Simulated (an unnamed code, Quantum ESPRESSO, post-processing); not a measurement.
Records of electronic-structure calculations.

```json
{"subject": "vacuum gap of 4.5 Å between two V(110) faces: ballistic transmission", "lattice_ang": [[2.99, 0.0, 0.0], [1.495, 2.1142, 0.0], [0.0, 0.0, 36.2137]], "atoms": [["V", 0.0, 0.0, 0.0], ["V", 0.5, 0.0, 0.0584], ["V", 0.0, 0.0, 0.1168], ["V", 0.5, 0.0, 0.1751], ["V", 0.0, 0.0, 0.2335], ["V", 0.5, 0.0, 0.2919], ["V", 0.0, 0.0, 0.3503], ["V", 0.5, 0.0, 0.4087], ["V", 0.0, 0.0, 0.5329], ["V", 0.5, 0.0, 0.5913], ["V", 0.0, 0.0, 0.6497], ["V", 0.5, 0.0, 0.7081], ["V", 0.0, 0.0, 0.7665], ["V", 0.5, 0.0, 0.8249], ["V", 0.0, 0.0, 0.8832], ["V", 0.5, 0.0, 0.9416]], "method": "plane-wave DFT, PBE, GBRV ultrasoft pseudopotentials (and 3 further levels or steps)", "program": "Quantum ESPRESSO 7.5, the unnamed code and post-processing", "settings_of_one_run": "cutoff 40 Ry, smearing, Marzari-Vanderbilt smearing, smearing width 0.01 Ry, SCF threshold 1.00e-7 Ry, gbrv-pbe-1.5 potentials, 10×11×1 k-mesh, mpi ranks 4, pools 4, omp threads 1", "notes": "This run has no spin polarisation, although V can carry a moment. Points with over 2.5 times the mean carry 70 % of T, so the mean leans on few points, and the mesh was not tested. The geometry is as built, not relaxed, and the leads are short. Semilocal functionals lack the image potential in a vacuum gap.", "results": {"conductance_from_t_at_the_fermi_level_a_cell": "0.267 G₀", "conductance_per_area": "328 S/μm²", "lead_channels_per_spin": "1.70", "the_same_conductance_by_dft": "0.266 G₀"}}
```

Wall times in the study that this comes from, which may hold more runs than are used here (PBE, V, 16 atoms), on shared hosts:

| program | run | k-mesh | cutoff | hardware | wall time |
| --- | --- | --- | --- | --- | --- |
| unnamed code | SCF and transmission | 10×11×1 | 420 eV | 4 threads of Arm Neoverse V2 | 36 s |

Each time is that of one step. Some steps read the files of earlier runs, which need not all be listed here.

[Logs are printed without paths, hosts, clocks, repeated set-up lines and the standing remarks that a program may print on its own settings, such as how far it seeks lower states.]

[Hosts, paths, dates, database ids (printed as entryN), source tags and the programs' standing remarks are cut or masked in the printed files.]

[Maps of the electrostatic potential energy from the unnamed code leave out the sawtooth potential of an applied field or a dipole correction, so their vacuum need not be flat; planar profiles and work functions include it.]
